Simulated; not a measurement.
## Al(111): dipole of the cell against applied field, fitted and tested on a withheld row

System: Al(111), 6 Al in the cell. Cell as run: a = 2.864, b = 2.864, c = 29.691 Å, angles 90.0, 90.0, 60.0°, 6 atoms. From the study “How Al(111) screens a field”.

Method: plane-wave DFT, LDA, built-in PAW; screening of a field by a metal slab. The program's warnings: xc potential rough in thin density. The atoms are held at bulk positions with the tabulated experimental lattice constant.

Computed values, one withheld:

```
applied field (V/Å)  dipole of the cell (e·Å)
               -0.2                   -0.1187
               -0.1                   -0.0593
              -0.05                         ?
                  0                    0.0000
               0.05                    0.0297
                0.1                    0.0593
                0.2                    0.1187
                0.4                    0.2375
```

Q: Choose a law, fit it, and give the withheld dipole of the cell (applied field = -0.05 V/Å).

**Law.** In a weak field the induced dipole is proportional to the field, so the points should lie on a straight line whose intercept is the permanent dipole. In symbols, p = c0 + c1 F, with dipole of the cell in e·Å.

**Fit.** Least squares on 7 rows: the means are 0.0642857 for F and 0.0381714 for the value; the sums about the means are Sxx = 0.233571 and Sxy = 0.138648. So c1 = Sxy/Sxx = 0.593599 and c0 = 0.0381714 − c1 × 0.0642857 = 1.1468e-5.

```
applied field (V/Å)  computed       fit  computed − fit
               -0.2   -0.1187  -0.11871         0.00001
               -0.1   -0.0593  -0.05935         0.00005
                  0    0.0000   0.00001        -0.00001
               0.05    0.0297   0.02969         0.00001
                0.1    0.0593   0.05937        -0.00007
                0.2    0.1187   0.11873        -0.00003
                0.4    0.2375   0.23745         0.00005
```

The slope, 0.594 e Å²/V, is the response of the cell; times 14.40 eV Å it is a polarisability volume α of 8.55 Å³. Over the cell's area of 7.102 Å², 4πα/A = 15.1 Å, which in a slab model is d (1 − 1/ε).

**Prediction.** At applied field = -0.05 V/Å the law predicts -0.02967 e·Å. The computed value is -0.0297 e·Å, within one unit of its last digit of the prediction. The row lies between fitted rows, so this is an interpolation. The miss is of the size of the rounding of the printed values.

Measured cost of this study's runs, whether or not they are used above (SCF, LDA, Al, 6 atoms, k-mesh 24×24×1, cutoff 420 eV):

| hardware | runs | wall time |
| --- | --- | --- |
| 2 threads of Arm Neoverse N1, shared host | 4 | 24 to 42 s each |
| 2 threads of Arm Neoverse N1, overloaded host | 4 | 48 s to 4.3 min each |

[Logs are printed without paths, hosts, clocks, repeated set-up lines and the standing remarks that a program may print on its own settings, such as how far it seeks lower states.]

[Hosts, paths, dates, database ids (printed as entryN), source tags and the programs' standing remarks are cut or masked in the printed files.]

[Maps of the electrostatic potential energy from the program leave out the sawtooth potential of an applied field or a dipole correction, so their vacuum need not be flat; planar profiles and work functions include it.]
